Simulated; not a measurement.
# Phonons of ScSnB in the AlB2 type

The plan: relax ScSnB in the AlB2 type, check its phonons, and, if the lattice is stable, compute its Eliashberg function and ρ(T).

Calculated with an electronic-structure code; DFT PBEsol, scalar-relativistic, plane waves, PAW; PAW set soft_1.

The structure was built from a prototype and need not be the compound's stable phase.

## Step 1: Starting point

Symmetry: P-6m2, No. 187, hexagonal system. The conventional cell has a = 4.019 Å, b = 4.019 Å, c = 4.220 Å, α = 90.00°, β = 90.00°, γ = 120.00°. Sc has 6 B at 3.14 Å and 6 Sn at 3.14 Å nearest. Nearest to B lie 3 Sn at 2.32 Å and 6 Sc at 3.14 Å. Sn has 3 B at 2.32 Å and 6 Sc at 3.14 Å nearest. Farther neighbours are not listed.

## Step 2: Rough relaxation

Large forces or a large pressure at the start call for a first relaxation with loose thresholds.

input.yaml reads:

```yaml
crystal:
  lattice:
    - [4.01901, 0.0, 0.0]
    - [-2.00951, 3.48057, 0.0]
    - [0.0, 0.0, 4.21996]
  atoms:
    - { symbol: Sc, position: [0.0, 0.0, 0.0] }
    - { symbol: B, position: [0.33333333, 0.66666667, 0.5] }
    - { symbol: Sn, position: [0.66666667, 0.33333333, 0.5] }
kpoints:
  mp_grid: { grid: [6, 6, 6] }
hamiltonian:
  xc: pbesol
  pseudopotentials: { kind: paw, paw: { folder: soft_1 }, xc_functional: pbe }
scf:
  occupations: { method: gaussian, width: 0.1 }
output:
  forces: true
  stress: true
  eigenvalues: true
relax:
  adjacent_minimum: "off"
  f_tol: 0.05
  max_steps: 80
  cell: { stress_tol: 0.5 }
```

Started as:

```bash
dft run input.yaml --threads 4 --pin off --max-ram 12288MiB --backend cpu --events-out ev --progress --plain --runs-dir out
```

Numbers of over 12 decimals in the logs are rounded to 6 here.

Output:

```text
The last accepted step is kept in <dir> (removed where the run ends without a failure and the disk answers)
Engine: dft, aarch64-unknown-linux-gnu
Pseudopotentials: kind: paw
Pseudopotential: Sc, paw, valence charge 11, recommended cutoff 420 eV (normal), soft_1/Sc.paw
Pseudopotential: B, paw, valence charge 3, recommended cutoff 420 eV (normal), soft_1/B.paw
Pseudopotential: Sn, paw, valence charge 14, recommended cutoff 420 eV (normal), soft_1/Sn.paw
Functional definition: PBEsol
  exchange = pbesol_x
  correlation = pbesol_c
Crystal: 3 atoms, lattice volume = 59.031 Å³
Basis set: ecut = 420 eV, 1167 PW (Γ), exchange–correlation on 54×54×60 points (8 copies of the dense FFT grid, shifted against one another)
Bands: 18, of which v1, the nominal top of the filled ones, is band 14 counted from 1 (13 counted from 0)
Symmetry: 12 space group operations
Space group: P-6m2 (ITA 187), of the structure as read, at distance tolerance 3.9e-5 Å
k-points: 28 of 216 (time reversal used)
Non-local potential: Sc, projectors of the file, l = 0: 3, l = 1: 2, l = 2: 3, l = 3: 1
Non-local potential: B, projectors of the file, l = 0: 2, l = 1: 2, l = 2: 1
Non-local potential: Sn, projectors of the file, l = 0: 2, l = 1: 2, l = 2: 2, l = 3: 1
PAW form: soft (Blöchl's): semilocal exchange-correlation on the pseudo side does not see the compensation charge
PAW frozen core: Sc, regenerated for the run's functional, and the local potential with it (the file was generated under x = pbe(κ = 0.804, μ = 0.219515), c = pbe(β = 0.066725))
PAW frozen core: B, regenerated for the run's functional, and the local potential with it (the file was generated under x = pbe(κ = 0.804, μ = 0.219515), c = pbe(β = 0.066725))
PAW frozen core: Sn, regenerated for the run's functional, and the local potential with it (the file was generated under x = pbe(κ = 0.804, μ = 0.219515), c = pbe(β = 0.066725))
PAW one-centre angular grid: Sc, 590 points (default); XC on 64 Gauss nodes
PAW one-centre angular grid: B, 110 points (default); XC on 64 Gauss nodes
PAW one-centre angular grid: Sn, 590 points (default); XC on 64 Gauss nodes
Initial density: superposition of atomic densities (chi_scale 0.1, normalization cell, long waves kept (reshape's long-wave potential 0.00 eV rms))
Initial wavefunctions: pseudopotential atomic-orbital guess
Functional: x = pbesol(κ = 0.804, μ = 0.123457), c = pbesol(β = 0.046)
SCF iter   1: F=—  HF=-8213.980247 eV  |F-HF|=—  |Δ(HF+E_count)|=         —  Δρ=3.61e-2  dr2=1.37e0  ethr=3.10e-3  ⟨swp⟩=5.9  Hψ=2474  notcnv=0
preconditioner: auto → Resta (q_TF=auto, 2.409 Å⁻¹)  ε∞=3.6  [insulator: Δε(μ)=0.207 eV  Ē_g=13.282 eV  σ=0.100 eV  W_gap=0.79  n_scr=20 (ndim 8)  ℏωp=21.6 eV  f_vac=0.000  D(μ)=0.69/eV (n_scr^D=0)  ε∞_Penn≈3.6]
SCF iter   2: F=—  HF=-8213.552193 eV  |F-HF|=—  |Δ(HF+E_count)|=   4.28e-1  Δρ=1.46e-2  dr2=1.45e-1  ethr=3.10e-3  ⟨swp⟩=2.4  Hψ=1117  notcnv=0
SCF iter   3: F=—  HF=-8213.521685 eV  |F-HF|=—  |Δ(HF+E_count)|=   3.05e-2  Δρ=5.42e-3  dr2=1.33e-2  ethr=5.18e-4  ⟨swp⟩=2.0  Hψ=751  notcnv=0
SCF iter   4: F=—  HF=-8213.520741 eV  |F-HF|=—  |Δ(HF+E_count)|=   9.44e-4  Δρ=2.09e-3  dr2=5.43e-3  ethr=4.76e-5  ⟨swp⟩=2.0  Hψ=641  notcnv=0
SCF iter   5: F=—  HF=-8213.519813 eV  |F-HF|=—  |Δ(HF+E_count)|=   9.28e-4  Δρ=4.83e-4  dr2=1.17e-4  ethr=1.94e-5  ⟨swp⟩=2.1  Hψ=612  notcnv=0
SCF iter   6: F=—  HF=-8213.519805 eV  |F-HF|=—  |Δ(HF+E_count)|=   7.89e-6  Δρ=8.33e-5  dr2=3.91e-6  ethr=4.19e-7  ⟨swp⟩=2.1  Hψ=851  notcnv=0
SCF iter   7: F=—  HF=-8213.519795 eV  |F-HF|=—  |Δ(HF+E_count)|=   1.00e-5  Δρ=1.67e-5  dr2=1.73e-7  ethr=1.40e-8  ⟨swp⟩=3.0  Hψ=827  notcnv=0
SCF iter   8: F=-8213.519795 eV  HF=-8213.519795 eV  |F-HF|=3.52e-9  |Δ(HF+E_count)|=   1.71e-8  Δρ=3.83e-6  dr2=8.11e-9  ethr=3.57e-10  ⟨swp⟩=5.8  Hψ=2185  notcnv=0
SCF 1 converged in 8 iterations: F = -8213.519795 eV  dr2 = 8.11e-9
  greatest PAW one-centre occupation: 0.998 electrons in one spin orbital (limit 2), on the Sc atom at site 0 (counted from 0), in its partial waves of l = 0
relax step   1: F+E_penalty+E_count = -8213.51979535 eV  Δ(F+E_penalty+E_count) = +0.000e0 eV  max|allowed force component| = 1.095e-16 eV/Å  Δτ_max = 0.0000 Å  P = -12.940 GPa  Ω = 59.031 Å³  (8 SCF iters, dr2 threshold 1.00e-7 eV, accepted)
Crystal: 3 atoms, lattice volume = 51.947 Å³
Basis set: ecut = 420 eV, 1033 PW (Γ), exchange–correlation on 54×54×60 points (8 copies of the dense FFT grid, shifted against one another)
Initial density: handed on by an earlier stage of this run
Initial wavefunctions: those handed on with the density
iter 1 solved again at ethr=2.22e-4 eV; its pass at ethr=3.10e-3 eV (dr2=6.23e-2 eV) is discarded
SCF iter   1: F=—  HF=-8213.958837 eV  |F-HF|=—  |Δ(HF+E_count)|=         —  Δρ=8.19e-3  dr2=6.51e-2  ethr=2.22e-4  ⟨swp⟩=1.0  Hψ=3176  notcnv=0
preconditioner: auto → Kerker (q_TF=auto, 2.461 Å⁻¹)  [metal: Δε(μ)=0.100 eV  Ē_g=14.833 eV  σ=0.100 eV  W_gap=0.47  n_scr=20 (ndim 8)  ℏωp=23.0 eV  f_vac=0.000  D(μ)=0.56/eV (n_scr^D=0)]
SCF iter   2: F=—  HF=-8213.942439 eV  |F-HF|=—  |Δ(HF+E_count)|=   1.64e-2  Δρ=4.07e-3  dr2=1.63e-2  ethr=2.22e-4  ⟨swp⟩=2.0  Hψ=619  notcnv=0
preconditioner: auto → Resta (q_TF=auto, 2.461 Å⁻¹)  ε∞=3.4  [insulator: Δε(μ)=0.115 eV  Ē_g=14.928 eV  σ=0.100 eV  W_gap=0.54  n_scr=20 (ndim 8)  ℏωp=23.0 eV  f_vac=0.000  D(μ)=0.55/eV (n_scr^D=0)  ε∞_Penn≈3.4]
SCF iter   3: F=—  HF=-8213.936851 eV  |F-HF|=—  |Δ(HF+E_count)|=   5.59e-3  Δρ=9.55e-4  dr2=5.42e-4  ethr=5.81e-5  ⟨swp⟩=2.0  Hψ=651  notcnv=0
SCF iter   4: F=—  HF=-8213.936758 eV  |F-HF|=—  |Δ(HF+E_count)|=   9.30e-5  Δρ=4.21e-4  dr2=1.63e-4  ethr=1.94e-6  ⟨swp⟩=2.0  Hψ=899  notcnv=0
SCF iter   5: F=—  HF=-8213.936720 eV  |F-HF|=—  |Δ(HF+E_count)|=   3.77e-5  Δρ=6.36e-5  dr2=1.67e-6  ethr=5.81e-7  ⟨swp⟩=2.1  Hψ=625  notcnv=0
SCF iter   6: F=-8213.936720 eV  HF=-8213.936720 eV  |F-HF|=1.80e-8  |Δ(HF+E_count)|=   1.04e-7  Δρ=1.74e-5  dr2=1.29e-7  ethr=1.07e-9  ⟨swp⟩=7.1  Hψ=2473  notcnv=0
SCF 2 converged in 6 iterations: F = -8213.936720 eV  dr2 = 1.29e-7
relax step   2: F+E_penalty+E_count = -8213.93672026 eV  Δ(F+E_penalty+E_count) = -4.169e-1 eV  max|allowed force component| = 7.710e-17 eV/Å  Δτ_max = 0.0000 Å  P = -4.611 GPa  Ω = 51.947 Å³  energy of the carried Pulay correction = +1.119e-3 eV  (6 SCF iters, dr2 threshold 3.00e-7 eV, accepted)
Crystal: 3 atoms, lattice volume = 48.462 Å³
Basis set: ecut = 420 eV, 913 PW (Γ), exchange–correlation on 54×54×60 points (8 copies of the dense FFT grid, shifted against one another)
iter 1 solved again at ethr=6.05e-5 eV; its pass at ethr=3.10e-3 eV (dr2=1.69e-2 eV) is discarded
SCF iter   1: F=—  HF=-8214.007933 eV  |F-HF|=—  |Δ(HF+E_count)|=         —  Δρ=4.33e-3  dr2=1.80e-2  ethr=6.05e-5  ⟨swp⟩=1.1  Hψ=3183  notcnv=0
preconditioner: auto → none  [metal: Δε(μ)=0.028 eV  Ē_g=15.182 eV  σ=0.100 eV  W_gap=0.16  n_scr=8 (ndim 8)  ℏωp=23.9 eV  f_vac=0.000  D(μ)=0.40/eV (n_scr^D=0)]
SCF iter   2: F=—  HF=-8214.001436 eV  |F-HF|=—  |Δ(HF+E_count)|=   6.50e-3  Δρ=1.45e-3  dr2=5.30e-4  ethr=6.05e-5  ⟨swp⟩=2.4  Hψ=880  notcnv=0
SCF iter   3: F=—  HF=-8214.001239 eV  |F-HF|=—  |Δ(HF+E_count)|=   1.97e-4  Δρ=5.20e-4  dr2=7.19e-5  ethr=1.89e-6  ⟨swp⟩=2.0  Hψ=873  notcnv=0
SCF iter   4: F=—  HF=-8214.001222 eV  |F-HF|=—  |Δ(HF+E_count)|=   1.71e-5  Δρ=1.04e-4  dr2=2.21e-6  ethr=2.57e-7  ⟨swp⟩=2.0  Hψ=642  notcnv=0
iter 5 did not close the SCF: its close was put off for the readings that it lacked (scf_convergence_deferred on its scf_iter line)
SCF iter   5: F=-8214.001223 eV  HF=-8214.001223 eV  |F-HF|=5.43e-8  |Δ(HF+E_count)|=   9.90e-7  Δρ=1.72e-5  dr2=1.20e-7  ethr=7.89e-9  ⟨swp⟩=2.8  Hψ=802  notcnv=0
SCF iter   6: F=-8214.001223 eV  HF=-8214.001223 eV  |F-HF|=4.49e-10  |Δ(HF+E_count)|=   1.59e-9  Δρ=2.75e-6  dr2=2.75e-9  ethr=4.29e-10  ⟨swp⟩=2.9  Hψ=1895  notcnv=0
SCF 3 converged in 6 iterations: F = -8214.001223 eV  dr2 = 2.75e-9
relax step   3: F+E_penalty+E_count = -8214.00122339 eV  Δ(F+E_penalty+E_count) = -6.450e-2 eV  max|allowed force component| = 1.234e-16 eV/Å  Δτ_max = 0.0000 Å  P = +1.173 GPa  Ω = 48.462 Å³  energy of the carried Pulay correction = +1.738e-3 eV  (6 SCF iters, dr2 threshold 3.00e-7 eV, accepted)
[...]
relax step   4: F+E_penalty+E_count = -8214.00351327 eV  Δ(F+E_penalty+E_count) = -2.290e-3 eV  max|allowed force component| = 1.696e-16 eV/Å  Δτ_max = 0.0000 Å  P = -0.075 GPa  Ω = 48.872 Å³  energy of the carried Pulay correction = +1.668e-3 eV  (6 SCF iters, dr2 threshold 3.00e-7 eV, accepted)
Basis set: ecut = 420 eV, 949 PW (Γ), exchange–correlation on 54×54×54 points (8 copies of the dense FFT grid, shifted against one another)
Initial wavefunctions: pseudopotential atomic-orbital guess (no wavefunctions were taken with the density)
iter 1 solved again at ethr=1.16e-7 eV; its pass at ethr=3.10e-3 eV (dr2=3.24e-5 eV) is discarded
SCF iter   1: F=—  HF=-8214.002744 eV  |F-HF|=—  |Δ(HF+E_count)|=         —  Δρ=1.01e-4  dr2=5.96e-7  ethr=1.16e-7  ⟨swp⟩=3.0  Hψ=3835  notcnv=0
preconditioner: auto → none  [metal: Δε(μ)=0.049 eV  Ē_g=15.282 eV  σ=0.100 eV  W_gap=0.26  n_scr=8 (ndim 8)  ℏωp=23.8 eV  f_vac=0.000  D(μ)=0.39/eV (n_scr^D=0)]
SCF iter   2: F=—  HF=-8214.002734 eV  |F-HF|=—  |Δ(HF+E_count)|=   9.54e-6  Δρ=4.99e-5  dr2=1.46e-7  ethr=2.13e-9  ⟨swp⟩=2.0  Hψ=750  notcnv=0
SCF iter   3: F=—  HF=-8214.002735 eV  |F-HF|=—  |Δ(HF+E_count)|=   4.11e-7  Δρ=8.32e-6  dr2=1.32e-8  ethr=5.21e-10  ⟨swp⟩=2.0  Hψ=639  notcnv=0
iter 4 did not close the SCF: its close was put off for the readings that it lacked (scf_convergence_deferred on its scf_iter line)
SCF iter   4: F=-8214.002735 eV  HF=-8214.002735 eV  |F-HF|=3.64e-12  |Δ(HF+E_count)|=   6.01e-9  Δρ=1.30e-6  dr2=3.22e-10  ethr=4.71e-11  ⟨swp⟩=2.0  Hψ=786  notcnv=0
iter 5 did not close the SCF: its close was put off for the readings that it lacked (scf_convergence_deferred on its scf_iter line)
SCF iter   5: F=-8214.002735 eV  HF=-8214.002735 eV  |F-HF|=3.64e-12  |Δ(HF+E_count)|=  1.27e-10  Δρ=3.30e-7  dr2=2.39e-11  ethr=1.15e-12  ⟨swp⟩=2.0  Hψ=899  notcnv=0
SCF iter   6: F=-8214.002735 eV  HF=-8214.002735 eV  |F-HF|=3.64e-12  |Δ(HF+E_count)|=  1.09e-11  Δρ=4.88e-8  dr2=6.17e-13  ethr=1.00e-12  ⟨swp⟩=1.4  Hψ=1133  notcnv=0
SCF 5 converged in 6 iterations: F = -8214.002735 eV  dr2 = 6.17e-13
relax step   5: F+E_penalty+E_count = -8214.00273467 eV  Δ(F+E_penalty+E_count) = +7.786e-4 eV  max|allowed force component| = 1.280e-16 eV/Å  Δτ_max = 0.0000 Å  P = -0.096 GPa  Ω = 48.872 Å³  stress off target by 1.42e-1 GPa  SCF on the basis re-selected at this cell (its energy is not comparable with the rows above)  (6 SCF iters)
basis re-selected at this cell: Δ(F+E_penalty+E_count) = +7.786e-4 eV, ΔP = -0.021 GPa vs the last step (what re-selecting the basis moved, of the pressure what is left beyond the Pulay correction that the steps carried, after the strain that the cell walked since its last selection, with what the two solves' SCF thresholds leave and, on support functions, any second-order correction that the steps lacked; it is no measure of the basis error at this ecutwfc). The dense FFT grid was sized anew with the basis: this SCF ran on 27×27×27 points, the steps before it on 27×27×30, so part of this shift can come from that change (see relax.cell in the input reference). [rest of the remark cut]
SCF converged after 6 iterations
Free energy (F): -8214.002735 eV
Harris-Foulkes:  -8214.002735 eV  (|F-HF|=3.64e-12)
Internal energy: -8214.000766 eV  (E = F + TS)
E sigma→0 (E₀):  -8214.001750 eV
Entropy (-TS):   -0.001969 eV (-0.656 meV/atom)
Fermi energy:    13.071090 eV
--- Per-component energies (eV) ---
  E_band       = -174.127757
  E_kinetic    = 427.569214
  E_local      = -1710.783489  (includes V_loc(G=0)·N_el)
  E_nonlocal   = 299.250253
  E_hartree    = 768.605844
  E_xc         = -243.653063
  E_vxc        = -225.872342  (∫ρ·V_xc dr)
  E_paw        = -5339.642463  (= ΣΔE_a)
  E_vpaw       = -501.503415  (= ΣTr[D̂ρ^β])
  E_aug_tail   = 0.000337  (compensation charges beyond the density's cutoff)
  E_ewald      = -2415.775974
  E_core_change = 0.428576  (= ΣΔE_core)
  E_smearing   = -0.001969  (= −TS)
  E_closure    = -0.000000  (closes the sum)
  Σ components = -8214.002735   (vs F -8214.002735, Δ=0.00e0)
--- Forces (eV/Å), atoms counted from 1 ---
  atom   1  Sc    -0.00000000     0.00000000    -0.00000000
  atom   2  B      0.00000000     0.00000000    -0.00000000
  atom   3  Sn    -0.00000000    -0.00000000     0.00000000
  max |Σ_I F_I| component: 6.01e-17 eV/Å
--- Stress (GPa, compression-positive) ---
       -0.142060       0.000000       0.000000
        0.000000      -0.142060      -0.000000
        0.000000      -0.000000      -0.004299
  P = ⅓ Tr σ = -0.0961 GPa (-0.961 kbar)
--- Band table (eV; the first three rows and the last of 28) ---
  k-point 0: bands = [... 10 lower, 10.5809, 10.5809, 10.9212, 11.9954, 13.5809, 14.6442, 14.6442, 15.1664]
  k-point 1: bands = [... 10 lower, 9.3042, 10.7951, 10.7951, 13.1131, 13.7824, 13.7824, 13.8395, 15.3519]
  k-point 2: bands = [... 10 lower, 7.4596, 11.3510, 11.3510, 13.0641, 13.0641, 14.2246, 14.4630, 14.4853]
  k-point 27: bands = [... 10 lower, 5.0260, 7.7730, 9.7447, 10.3450, 15.2431, 15.2774, 15.5805, 15.9419]
--- Relaxed structure (4 steps of the walk, 4 accepted, 1 SCFs on fresh bases) ---
  F+E_penalty+E_count = -8214.00273467 eV   max|allowed force component| = 1.280e-16 eV/Å   (the final SCF, on the basis selected at the relaxed cell)
  cell:  # Å, volume = 48.8722 Å³
    - [3.854178, 2.7683547928420036e-6, 0.0]
    - [-1.927091, 3.337815, 0.0]
    - [0.0, 0.0, 3.798990]
  atoms:
    - { symbol: Sc, position: [0, 0, 0.0] }
    - { symbol: B, position: [0.333333, 0.666667, 0.5] }
    - { symbol: Sn, position: [0.666667, 0.333333, 0.5] }
```

The job ended after 5.2 s (4 threads of Arm Neoverse V1, shared host; peak memory 0.39 GiB).

Step by step:

```
step  energy less that of the first step (eV)  largest force component (eV/Å)  pressure (GPa)  volume (Å³)
   1                                   0.0000                          0.0000          -12.94        59.03
   2                                  -0.4169                          0.0000           -4.61        51.95
   3                                  -0.4814                          0.0000            1.17        48.46
   4                                  -0.4837                          0.0000           -0.08        48.87
  5*                                  -0.4829                          0.0000           -0.10        48.87
```

Relaxation steps marked * repeat the geometry before them on a plane-wave basis chosen anew for their cell, so energy and pressure can jump there.

Forces are held to the 12 operations that the run works with; a distortion that breaks them can't arise in this run.

```
conventional cell, symmetrised  before  after   change
                         a (Å)   4.019  3.854   -4.1 %
                         b (Å)   4.019  3.854   -4.1 %
                         c (Å)   4.220  3.799  -10.0 %
              volume (Å³/atom)   19.68  16.29  -17.2 %
```

Final coordinates:

```xyz
3
Lattice="3.8542 0.0000 0.0000 -1.9271 3.3378 0.0000 0.0000 0.0000 3.7990" Properties=species:S:1:pos:R:3 pbc="T T T"
Sc    0.0000    0.0000    0.0000
B     0.0000    2.2252    1.8995
Sn    1.9271    1.1126    1.8995
```

Numbers from this step:

```yaml
pressure: -0.09614 GPa
volume_per_atom: 16.29 Å³/atom
metallic_on_mesh: yes
gap_on_the_k_mesh: 0 eV
```

The largest force is now zero by symmetry and the largest stress component 0.14 GPa.

## Step 3: Relaxation

Lattice constant and positions set the bands and the force constants, so the cell is relaxed first.

input.yaml, the sections that differ from step 2:

```yaml
crystal:
  lattice:
    - [3.854178154, 2.7684e-06, 0.0]
    - [-1.9270914745, 3.3378148079, 0.0]
    - [0.0, 0.0, 3.798989639]
  atoms:
    - { symbol: Sc, position: [0.0, 0.0, 0.0] }
    - { symbol: B, position: [0.3333333333, 0.6666666667, 0.5] }
    - { symbol: Sn, position: [0.6666666667, 0.3333333333, 0.5] }
kpoints:
  mp_grid: { grid: [9, 9, 8] }
relax:
  adjacent_minimum: "off"
  f_tol: 0.005
  max_steps: 80
  cell: { stress_tol: 0.05 }
# hamiltonian, scf, output: as in step 2
```

Output:

```text
[the first part of the log is left out]
  E_paw        = -5339.647075  (= ΣΔE_a)
  E_vpaw       = -501.516675  (= ΣTr[D̂ρ^β])
  E_aug_tail   = 0.000342  (compensation charges beyond the density's cutoff)
  E_ewald      = -2413.549936
  E_core_change = 0.428576  (= ΣΔE_core)
  E_smearing   = -0.001633  (= −TS)
  E_closure    = 0.000000  (closes the sum)
  Σ components = -8214.011260   (vs F -8214.011260, Δ=0.00e0)
[...]
--- Stress (GPa, compression-positive) ---
       -0.010283       0.000000      -0.000000
        0.000000      -0.010283      -0.000000
       -0.000000      -0.000000       0.002722
  P = ⅓ Tr σ = -0.0059 GPa (-0.059 kbar)
--- Band table (eV; the first three rows and the last of 60) ---
[...]
--- Relaxed structure (4 steps of the walk, 4 accepted, 1 SCFs on fresh bases) ---
[...]
cell:  # Å, volume = 48.9893 Å³
    - [3.843864, 2.760988800830883e-6, 0.0]
    - [-1.921934, 3.328883, 0.0]
    - [0.0, 0.0, 3.828556]
  atoms:
    - { symbol: Sc, position: [0, 0, 0.0] }
    - { symbol: B, position: [0.333333, 0.666667, 0.500000] }
    - { symbol: Sn, position: [0.666667, 0.333333, 0.500000] }
```

The job ended after 8.9 s (4 threads; peak memory 0.42 GiB).

Relaxation path:

```
step  energy less that of the first step (eV)  largest force component (eV/Å)  pressure (GPa)  volume (Å³)
   1                                   0.0000                          0.0000           -0.08        48.87
   2                                  -0.0007                          0.0000           -0.40        49.25
   3                                  -0.0015                          0.0000           -0.06        49.01
   4                                  -0.0015                          0.0000           -0.01        48.99
   5                                  -0.0016                          0.0000           -0.01        48.99
```

The log counts 1 steps on a newly chosen plane-wave basis, not all of them marked here; energy and pressure can jump at such steps.

```
conventional cell, symmetrised  before  after  change
                         a (Å)   3.854  3.844  -0.3 %
                         b (Å)   3.854  3.844  -0.3 %
                         c (Å)   3.799  3.829  +0.8 %
              volume (Å³/atom)   16.29  16.33  +0.2 %
```

The relaxed structure:

```xyz
3
Lattice="3.8439 0.0000 0.0000 -1.9219 3.3289 0.0000 0.0000 0.0000 3.8286" Properties=species:S:1:pos:R:3 pbc="T T T"
Sc    0.0000    0.0000    0.0000
B     0.0000    2.2193    1.9143
Sn    1.9219    1.1096    1.9143
```

This step gave:

```
pressure        : -0.005948 GPa
volume per atom : 16.33 Å³/atom
```

The largest force is now zero by symmetry and the largest stress component 0.010 GPa.

(Continued in part 2 of 3.)

[Logs are printed without paths, hosts, clocks, repeated set-up lines and the standing remarks that a program may print on its own settings, such as how far it seeks lower states.]

[Hosts, paths, dates, database ids (printed as entryN), source tags and the programs' standing remarks are cut or masked in the printed files.]
